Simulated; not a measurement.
# CeSb (Fm-3m): electron–phonon coupling and resistivity

Aim: how strongly do electrons couple to phonons in CeSb (Fm-3m), and what resistivity does that give?

Method: DFT PBEsol, scalar-relativistic, plane waves, PAW, the trivalent lanthanide norm-conserving with 4f in the core, in the first sound run; inputs show where later runs differ.

**1. The starting structure**

Symmetry: Fm-3m, No. 225, cubic system. The conventional cell has a = 6.399 Å, b = 6.399 Å, c = 6.399 Å, α = 90.00°, β = 90.00°, γ = 90.00°. Ce has 6 Sb at 3.20 Å nearest. Sb has 6 Ce at 3.20 Å nearest. Farther neighbours are not listed.

**2. Relaxing cell and atoms**

The structure is brought to rest under this functional.

Input file input.yaml:

```yaml
crystal:
  lattice:
    - [0.0, 3.1995, 3.1995]
    - [3.1995, 0.0, 3.1995]
    - [3.1995, 3.1995, 0.0]
  atoms:
    - { symbol: Ce, position: [0.0, 0.0, 0.0] }
    - { symbol: Sb, position: [0.5, 0.5, 0.5] }
kpoints:
  mp_grid: { grid: [8, 8, 8] }
hamiltonian:
  xc: pbesol
  pseudopotentials:
    kind: paw
    paw: { Ce: "pseudopotentials/pbe/nc/lanthanide_3plus/Ce.nc.paw" }
scf:
  occupations: { method: gaussian, width: 0.1 }
output:
  forces: true
  stress: true
  eigenvalues: true
relax:
  adjacent_minimum: "off"
  f_tol: 0.005
  max_steps: 80
  cell: { stress_tol: 0.05 }
```

Run with:

```bash
dft run input.yaml --threads 4 --pin off --max-ram 10240MiB --backend cpu --events-out ev --progress --plain --runs-dir out
```

Numbers of over 12 decimals in the logs are rounded to 6 here.

What it wrote:

```text
Warning: <dir> the record states the generating functional pbe (its physics header spells it `PBE`), which answers neither for hamiltonian.xc's functional nor for the pbesol family's — results may be inconsistent (PPs are generated against a specific XC)
Ce: read from a norm-conserving record beside PAW files; such a site has no one-centre terms, and under a hybrid no exact exchange with its core (scaled_semilocal), whatever hamiltonian.pseudopotentials.frozen_core_exchange says
Engine: dft, aarch64-unknown-linux-gnu
Pseudopotentials: kind: paw
Pseudopotential: Ce, nc, valence charge 11, recommended cutoff 653.07327 eV (normal), <dir>
Pseudopotential: Sb, paw, valence charge 15, recommended cutoff 420 eV (normal), Sb.paw
Functional definition: PBEsol
  exchange = pbesol_x
  correlation = pbesol_c
Crystal: 2 atoms, lattice volume = 65.505 Å³
Basis set: ecut = 653.07327 eV, 2445 PW (Γ), exchange–correlation on 80×80×80 points (8 copies of the dense FFT grid, shifted against one another)
Bands: 17, of which v1, the nominal top of the filled ones, is band 13 counted from 1 (12 counted from 0)
Symmetry: 48 space group operations
Space group: Fm-3m (ITA 225), of the structure as read, at distance tolerance 4.0e-5 Å
k-points: 29 of 512
Non-local potential: Ce, projectors of the file, l = 0: 2, l = 1: 2, l = 2: 2, l = 3: 1
Non-local potential: Sb, projectors of the file, l = 0: 2, l = 1: 2, l = 2: 2, l = 3: 2
PAW form: soft (Blöchl's): semilocal exchange-correlation on the pseudo side does not see the compensation charge
PAW frozen core: Sb, regenerated for the run's functional, and the local potential with it (the file was generated under x = pbe(κ = 0.804, μ = 0.219515), c = pbe(β = 0.066725))
PAW one-centre angular grid: Sb, 590 points (default); XC on 64 Gauss nodes
Initial density: superposition of atomic densities (chi_scale 0.1, normalization cell, long waves kept (reshape's long-wave potential 0.00 eV rms))
Initial wavefunctions: pseudopotential atomic-orbital guess
Functional: x = pbesol(κ = 0.804, μ = 0.123457), c = pbesol(β = 0.046)
SCF iter   1: F=—  HF=-7381.454780 eV  |F-HF|=—  |Δ(HF+E_count)|=         —  Δρ=3.11e-2  dr2=1.06e0  ethr=3.10e-3  ⟨swp⟩=5.9  Hψ=2619  notcnv=0
preconditioner: auto → Kerker (q_TF=auto, 2.339 Å⁻¹)  [metal: Δε(μ)=0.085 eV  Ē_g=5.884 eV  σ=0.100 eV  W_gap=0.44  n_scr=14 (ndim 8)  ℏωp=13.0 eV  f_vac=0.000  D(μ)=0.36/eV (n_scr^D=0)]
SCF iter   2: F=—  HF=-7381.149340 eV  |F-HF|=—  |Δ(HF+E_count)|=   3.05e-1  Δρ=1.54e-2  dr2=2.36e-1  ethr=3.10e-3  ⟨swp⟩=3.1  Hψ=1164  notcnv=0  defer=1
preconditioner: auto → none  [insulator: Δε(μ)=0.135 eV  Ē_g=6.091 eV  σ=0.100 eV  W_gap=0.66  n_scr=14 (ndim 8)  ℏωp=13.0 eV  f_vac=0.000  D(μ)=0.30/eV (n_scr^D=0)  ε∞_Penn≈5.5]
SCF iter   3: F=—  HF=-7381.085360 eV  |F-HF|=—  |Δ(HF+E_count)|=   6.40e-2  Δρ=3.02e-3  dr2=5.30e-3  ethr=9.07e-4  ⟨swp⟩=3.9  Hψ=1002  notcnv=0  defer=1
SCF iter   4: F=—  HF=-7381.085580 eV  |F-HF|=—  |Δ(HF+E_count)|=   2.20e-4  Δρ=9.96e-4  dr2=1.27e-3  ethr=2.04e-5  ⟨swp⟩=2.0  Hψ=884  notcnv=0  defer=1
SCF iter   5: F=—  HF=-7381.085170 eV  |F-HF|=—  |Δ(HF+E_count)|=   4.10e-4  Δρ=1.05e-4  dr2=2.44e-6  ethr=4.88e-6  ⟨swp⟩=2.0  Hψ=658  notcnv=0  defer=1
SCF iter   6: F=—  HF=-7381.085173 eV  |F-HF|=—  |Δ(HF+E_count)|=   2.85e-6  Δρ=1.32e-5  dr2=5.82e-8  ethr=3.85e-10  ⟨swp⟩=8.4  Hψ=2847  notcnv=0
SCF iter   7: F=-7381.085173 eV  HF=-7381.085173 eV  |F-HF|=5.87e-10  |Δ(HF+E_count)|=   1.69e-8  Δρ=1.75e-6  dr2=1.54e-9  ethr=2.24e-10  ⟨swp⟩=2.7  Hψ=1882  notcnv=0
SCF 1 converged in 7 iterations: F = -7381.085173 eV  dr2 = 1.54e-9
  greatest PAW one-centre occupation: 0.996 electrons in one spin orbital (limit 2), on the Sb atom at site 1 (counted from 0), in its partial waves of l = 2
relax step   1: F+E_penalty+E_count = -7381.08517324 eV  Δ(F+E_penalty+E_count) = +0.000e0 eV  max|allowed force component| = 2.524e-28 eV/Å  Δτ_max = 0.0000 Å  P = +0.184 GPa  Ω = 65.505 Å³  (7 SCF iters, dr2 threshold 1.00e-7 eV, accepted)
Crystal: 2 atoms, lattice volume = 65.864 Å³
Initial density: handed on by an earlier stage of this run
Initial wavefunctions: those handed on with the density
iter 1 solved again at ethr=2.98e-7 eV; its pass at ethr=3.10e-3 eV (dr2=7.74e-5 eV) is discarded
SCF iter   1: F=—  HF=-7381.085252 eV  |F-HF|=—  |Δ(HF+E_count)|=         —  Δρ=2.36e-4  dr2=9.53e-5  ethr=2.98e-7  ⟨swp⟩=3.0  Hψ=3122  notcnv=0
preconditioner: auto → none  [insulator: Δε(μ)=0.244 eV  Ē_g=6.253 eV  σ=0.100 eV  W_gap=0.62  n_scr=14 (ndim 8)  ℏωp=12.9 eV  f_vac=0.000  D(μ)=0.36/eV (n_scr^D=0)  ε∞_Penn≈5.3]
SCF iter   2: F=—  HF=-7381.085225 eV  |F-HF|=—  |Δ(HF+E_count)|=   2.73e-5  Δρ=9.92e-5  dr2=1.20e-5  ethr=2.98e-7  ⟨swp⟩=3.0  Hψ=887  notcnv=0
SCF iter   3: F=—  HF=-7381.085221 eV  |F-HF|=—  |Δ(HF+E_count)|=   3.65e-6  Δρ=3.73e-5  dr2=6.75e-7  ethr=4.61e-8  ⟨swp⟩=3.0  Hψ=874  notcnv=0
SCF iter   4: F=-7381.085221 eV  HF=-7381.085221 eV  |F-HF|=4.35e-10  |Δ(HF+E_count)|=   3.79e-9  Δρ=2.70e-6  dr2=3.26e-9  ethr=3.27e-10  ⟨swp⟩=6.0  Hψ=2286  notcnv=0
SCF 2 converged in 4 iterations: F = -7381.085221 eV  dr2 = 3.26e-9
relax step   2: F+E_penalty+E_count = -7381.08522089 eV  Δ(F+E_penalty+E_count) = -4.766e-5 eV  max|allowed force component| = 1.454e-28 eV/Å  Δτ_max = 0.0000 Å  P = -0.136 GPa  Ω = 65.864 Å³  energy of the carried Pulay correction = -5.085e-6 eV  (4 SCF iters, dr2 threshold 8.50e-8 eV, accepted)
Crystal: 2 atoms, lattice volume = 65.711 Å³
iter 1 solved again at ethr=5.23e-8 eV; its pass at ethr=3.10e-3 eV (dr2=1.36e-5 eV) is discarded
SCF iter   1: F=—  HF=-7381.085294 eV  |F-HF|=—  |Δ(HF+E_count)|=         —  Δρ=1.01e-4  dr2=1.73e-5  ethr=5.23e-8  ⟨swp⟩=3.0  Hψ=3119  notcnv=0
preconditioner: auto → none  [insulator: Δε(μ)=0.245 eV  Ē_g=6.255 eV  σ=0.100 eV  W_gap=0.63  n_scr=14 (ndim 8)  ℏωp=13.0 eV  f_vac=0.000  D(μ)=0.36/eV (n_scr^D=0)  ε∞_Penn≈5.3]
SCF iter   2: F=—  HF=-7381.085289 eV  |F-HF|=—  |Δ(HF+E_count)|=   4.89e-6  Δρ=4.16e-5  dr2=2.14e-6  ethr=5.23e-8  ⟨swp⟩=3.0  Hψ=890  notcnv=0
SCF iter   3: F=—  HF=-7381.085288 eV  |F-HF|=—  |Δ(HF+E_count)|=   6.65e-7  Δρ=1.53e-5  dr2=1.14e-7  ethr=8.24e-9  ⟨swp⟩=3.0  Hψ=873  notcnv=0
SCF iter   4: F=-7381.085288 eV  HF=-7381.085288 eV  |F-HF|=1.14e-10  |Δ(HF+E_count)|=   4.57e-9  Δρ=1.08e-6  dr2=5.14e-10  ethr=1.78e-10  ⟨swp⟩=5.3  Hψ=2161  notcnv=0
SCF 3 converged in 4 iterations: F = -7381.085288 eV  dr2 = 5.14e-10
relax step   3: F+E_penalty+E_count = -7381.08528810 eV  Δ(F+E_penalty+E_count) = -6.721e-5 eV  max|allowed force component| = 1.749e-29 eV/Å  Δτ_max = 0.0000 Å  P = -0.001 GPa  Ω = 65.711 Å³  energy of the carried Pulay correction = -2.924e-6 eV  (4 SCF iters, dr2 threshold 4.62e-8 eV, accepted)
Initial wavefunctions: pseudopotential atomic-orbital guess (no wavefunctions were taken with the density)
iter 1 solved again at ethr=2.72e-7 eV; its pass at ethr=3.10e-3 eV (dr2=7.07e-5 eV) is discarded
SCF iter   1: F=—  HF=-7381.085291 eV  |F-HF|=—  |Δ(HF+E_count)|=         —  Δρ=1.28e-6  dr2=4.34e-10  ethr=2.72e-7  ⟨swp⟩=3.7  Hψ=4013  notcnv=0
eigensolver tolerance schedule: the retry pair's looser diagonalisation over-reported the residual by 162807.45 of it (diagonalisation noise at an unbounded share of the residual, at the tolerance the schedule requests for it); recorded, not acted on — ethr = c·dr2/N_el stays at c = 1.0e-1
preconditioner: auto → none  [insulator: Δε(μ)=0.245 eV  Ē_g=6.257 eV  σ=0.100 eV  W_gap=0.63  n_scr=14 (ndim 8)  ℏωp=13.0 eV  f_vac=0.000  D(μ)=0.36/eV (n_scr^D=0)  ε∞_Penn≈5.3]
SCF iter   2: F=—  HF=-7381.085291 eV  |F-HF|=—  |Δ(HF+E_count)|=   1.01e-7  Δρ=8.69e-7  dr2=2.75e-10  ethr=1.67e-12  ⟨swp⟩=3.9  Hψ=1402  notcnv=0
SCF iter   3: F=—  HF=-7381.085291 eV  |F-HF|=—  |Δ(HF+E_count)|=  7.91e-11  Δρ=2.80e-7  dr2=9.39e-11  ethr=1.06e-12  ⟨swp⟩=2.0  Hψ=841  notcnv=0
SCF iter   4: F=-7381.085291 eV  HF=-7381.085291 eV  |F-HF|=5.46e-12  |Δ(HF+E_count)|=  2.46e-11  Δρ=5.40e-8  dr2=1.63e-12  ethr=1.00e-12  ⟨swp⟩=5.4  Hψ=2482  notcnv=0
SCF 4 converged in 4 iterations: F = -7381.085291 eV  dr2 = 1.63e-12
relax step   4: F+E_penalty+E_count = -7381.08529112 eV  Δ(F+E_penalty+E_count) = -3.020e-6 eV  max|allowed force component| = 1.952e-29 eV/Å  Δτ_max = 0.0000 Å  P = -0.001 GPa  Ω = 65.711 Å³  stress off target by 6.19e-4 GPa  SCF on the basis re-selected at this cell (its energy is not comparable with the rows above)  (4 SCF iters)
basis re-selected at this cell: Δ(F+E_penalty+E_count) = -3.020e-6 eV, ΔP = -0.000 GPa vs the last step (what re-selecting the basis moved, of the pressure what is left beyond the Pulay correction that the steps carried, after the strain that the cell walked since its last selection, with what the two solves' SCF thresholds leave and, on support functions, any second-order correction that the steps lacked; it is no m [...]
SCF converged after 4 iterations
Free energy (F): -7381.085291 eV
Harris-Foulkes:  -7381.085291 eV  (|F-HF|=5.46e-12)
Internal energy: -7381.083482 eV  (E = F + TS)
E sigma→0 (E₀):  -7381.084386 eV
Entropy (-TS):   -0.001809 eV (-0.905 meV/atom)
Fermi energy:    10.062800 eV
--- Per-component energies (eV) ---
  E_band       = -217.333187
  E_kinetic    = 434.120513
  E_local      = -2081.922170  (includes V_loc(G=0)·N_el)
  E_nonlocal   = 430.348087
  E_hartree    = 881.949429
  E_xc         = -357.481525
  E_vxc        = -266.855885  (∫ρ·V_xc dr)
  E_paw        = -4501.209047  (= ΣΔE_a)
  E_vpaw       = -496.922622  (= ΣTr[D̂ρ^β])
  E_aug_tail   = -0.000000  (compensation charges beyond the density's cutoff)
  E_ewald      = -2187.220625
  E_core_change = 0.331857  (= ΣΔE_core)
  E_smearing   = -0.001809  (= −TS)
  E_closure    = -0.000000  (closes the sum)
  Σ components = -7381.085291   (vs F -7381.085291, Δ=0.00e0)
--- Forces (eV/Å), atoms counted from 1 ---
  atom   1  Ce    -0.00000000     0.00000000     0.00000000
  atom   2  Sb     0.00000000    -0.00000000    -0.00000000
  max |Σ_I F_I| component: 3.67e-29 eV/Å
--- Stress (GPa, compression-positive) ---
       -0.000619      -0.000000       0.000000
       -0.000000      -0.000619       0.000000
       -0.000000      -0.000000      -0.000619
  P = ⅓ Tr σ = -0.0006 GPa (-0.006 kbar)
--- Band table (eV; the first three rows and the last of 29) ---
  k-point 0: bands = [... 9 lower, 0.7465, 10.7721, 10.7721, 10.7721, 11.0321, 11.0321, 11.0321, 11.7434]
  k-point 1: bands = [... 9 lower, 0.9190, 9.5066, 9.8414, 9.8414, 11.3033, 11.3033, 11.5326, 12.8837]
  k-point 2: bands = [... 9 lower, 1.3700, 8.0322, 8.9217, 8.9217, 11.8601, 11.8601, 11.8686, 14.6144]
  k-point 28: bands = [... 9 lower, 1.7062, 8.0730, 8.3501, 8.3501, 12.4100, 12.4100, 13.5211, 13.8835]
--- Relaxed structure (3 steps of the walk, 3 accepted, 1 SCFs on fresh bases) ---
  F+E_penalty+E_count = -7381.08529112 eV   max|allowed force component| = 1.952e-29 eV/Å   (the final SCF, on the basis selected at the relaxed cell)
  cell:  # Å, volume = 65.7111 Å³
    - [0, 3.202848, 3.202848]
    - [3.202848, 0, 3.202848]
    - [3.202848, 3.202848, 0]
  atoms:
    - { symbol: Ce, position: [0, 0, 0] }
    - { symbol: Sb, position: [0.5, 0.5, 0.5] }
```

Run time: 4.2 s. Hardware: 4 threads of Arm Neoverse V2, shared host; peak memory 0.43 GiB; 14 s of CPU time.

The files freeze the 4f shell of Ce into the core, so its moment is left out.

Step by step:

| step | energy less that of the first step (eV) | largest force component (eV/Å) | pressure (GPa) | volume (Å³) |
| --- | --- | --- | --- | --- |
| 1 | 0.0000 | 0.0000 | 0.18 | 65.51 |
| 2 | 0.0000 | 0.0000 | -0.14 | 65.86 |
| 3 | -0.0001 | 0.0000 | 0.00 | 65.71 |
| 4* | -0.0001 | 0.0000 | 0.00 | 65.71 |

Relaxation steps marked * repeat the geometry before them on a plane-wave basis chosen anew for their cell, so energy and pressure can jump there.

The run keeps the 48 symmetry operations that it works with, so distortions that break them were not tested.

| conventional cell, symmetrised | before | after | change |
| --- | --- | --- | --- |
| a (Å) | 6.399 | 6.406 | +0.1 % |
| b (Å) | 6.399 | 6.406 | +0.1 % |
| c (Å) | 6.399 | 6.406 | +0.1 % |
| volume (Å³/atom) | 32.75 | 32.86 | +0.3 % |

The relaxed structure:

```xyz
2
Lattice="0.0000 3.2028 3.2028 3.2028 0.0000 3.2028 3.2028 3.2028 0.0000" Properties=species:S:1:pos:R:3 pbc="T T T"
Ce    0.0000    0.0000    0.0000
Sb    3.2028    3.2028    3.2028
```

Numbers from this step:

- pressure: -6.19e-4 GPa
- volume per atom: 32.86 Å³
- metallic on mesh: yes
- gap on the k-mesh: 0 eV

The largest force is now zero by symmetry and the largest stress component 6.2e-4 GPa, small enough for phonons.

(Part 1 of 4 ends here.)

[Logs are printed without paths, hosts, clocks, repeated set-up lines and the standing remarks that a program may print on its own settings, such as how far it seeks lower states.]

[Hosts, paths, dates, database ids (printed as entryN), source tags and the programs' standing remarks are cut or masked in the printed files.]
